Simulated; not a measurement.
# V2CF2 monolayer: vibrational entropy S against temperature, fitted and tested on a withheld row

System: V2CF2 monolayer, 1 C, 2 V and 2 F in the cell. Cell as run: a = 2.919, b = 2.919, c = 33.200 Å, angles 90.0, 90.0, 120.0°, 5 atoms. From the study “Lattice dynamics of V2CF2 monolayer”.

Method: DFT LDA, scalar-relativistic, plane waves, PAW. Settings shared by all rows: cutoff 420 eV, 20×20×1 k-mesh, 4×4×1 q-mesh, Methfessel-Paxton occupations, smearing width 0.15 eV. This run has no spin polarisation, although V can carry a moment. Values taken over the cell's volume include its vacuum. The program's warnings: symmetry narrowed by fft grid. The phonon runs are without spin polarisation, although V often carries a moment. In a sheet or slab the interpolated bending branch near Γ is rough, since the rotational sum rule isn't imposed. The starting cell was built on a prototype and not taken from a measurement. These are harmonic frequencies at zero temperature: anharmonic shifts, linewidths and thermal expansion are left out.

Harmonic thermodynamic functions per atom, from the density of states. Interpolated from a 4×4×1 q mesh.

The table, with one value held back:

| temperature (K) | vibrational entropy S (J/mol-atom/K) |
| --- | --- |
| 0 | 0.00 |
| 100 | 4.21 |
| 200 | 12.15 |
| 300 | 19.12 |
| 400 | ? |
| 500 | 29.72 |
| 600 | 33.84 |
| 700 | 37.42 |
| 800 | 40.58 |
| 900 | 43.39 |
| 1000 | 45.93 |

Choose a law, fit it, and give the withheld vibrational entropy S (temperature = 400 K).

**Law.** At high temperature the harmonic entropy is S = 3R [ln(T/θ₀) + 1] + b/T², with kθ₀ the geometric mean of ħω, so S − 3R ln T is a straight line in 1/T² (3R = 24.943 J/(mol K), T in K). Only rows from 300 K up are used. In symbols, S − 3R ln T = c0 + c1 (10⁴/T²), with vibrational entropy S in J/mol-atom/K.

**Fit.** Least squares on 7 rows: the means are 0.0338953 for 10⁴/T² and -125.567 for S − 3R ln T; the sums about the means are Sxx = 0.00758787 and Sxy = 0.240269. So c1 = Sxy/Sxx = 31.6648 and c0 = -125.567 − c1 × 0.0338953 = -126.64.

```csv
temperature (K),10⁴/T²,S − 3R ln T,computed,fit,computed − fit
300,0.11111,-123.1517,19.12,19.150,-0.030
500,0.04,-125.2935,29.72,29.640,0.080
600,0.027778,-125.7212,33.84,33.801,0.039
700,0.020408,-125.9862,37.42,37.412,0.008
800,0.015625,-126.1569,40.58,40.592,-0.012
900,0.012346,-126.2849,43.39,43.426,-0.036
1000,0.01,-126.3729,45.93,45.980,-0.050
```

The intercept is 3R (1 − ln θ₀), so θ₀ = exp(1 − c0/3R) = 436 K, or 303 cm⁻¹.

**Prediction.** At temperature = 400 K, 10⁴/T² = 0.0625, the fit gives S − 3R ln T = -124.6609, so the law predicts 24.787 J/mol-atom/K. The computed value is 24.89 J/mol-atom/K, 0.103 above the prediction (0.4 % of it). The row lies between fitted rows, so this is an interpolation.

The run (DFPT phonons, LDA, V2CF2, 5 atoms, k-mesh 20×20×1, cutoff 420 eV, q-mesh 4×4×1) took 17 min on 8 threads of Arm Neoverse V1, shared host.

[Logs are printed without paths, hosts, clocks, repeated set-up lines and the standing remarks that a program may print on its own settings, such as how far it seeks lower states.]

[Hosts, paths, dates, database ids (printed as entryN), source tags and the programs' standing remarks are cut or masked in the printed files.]
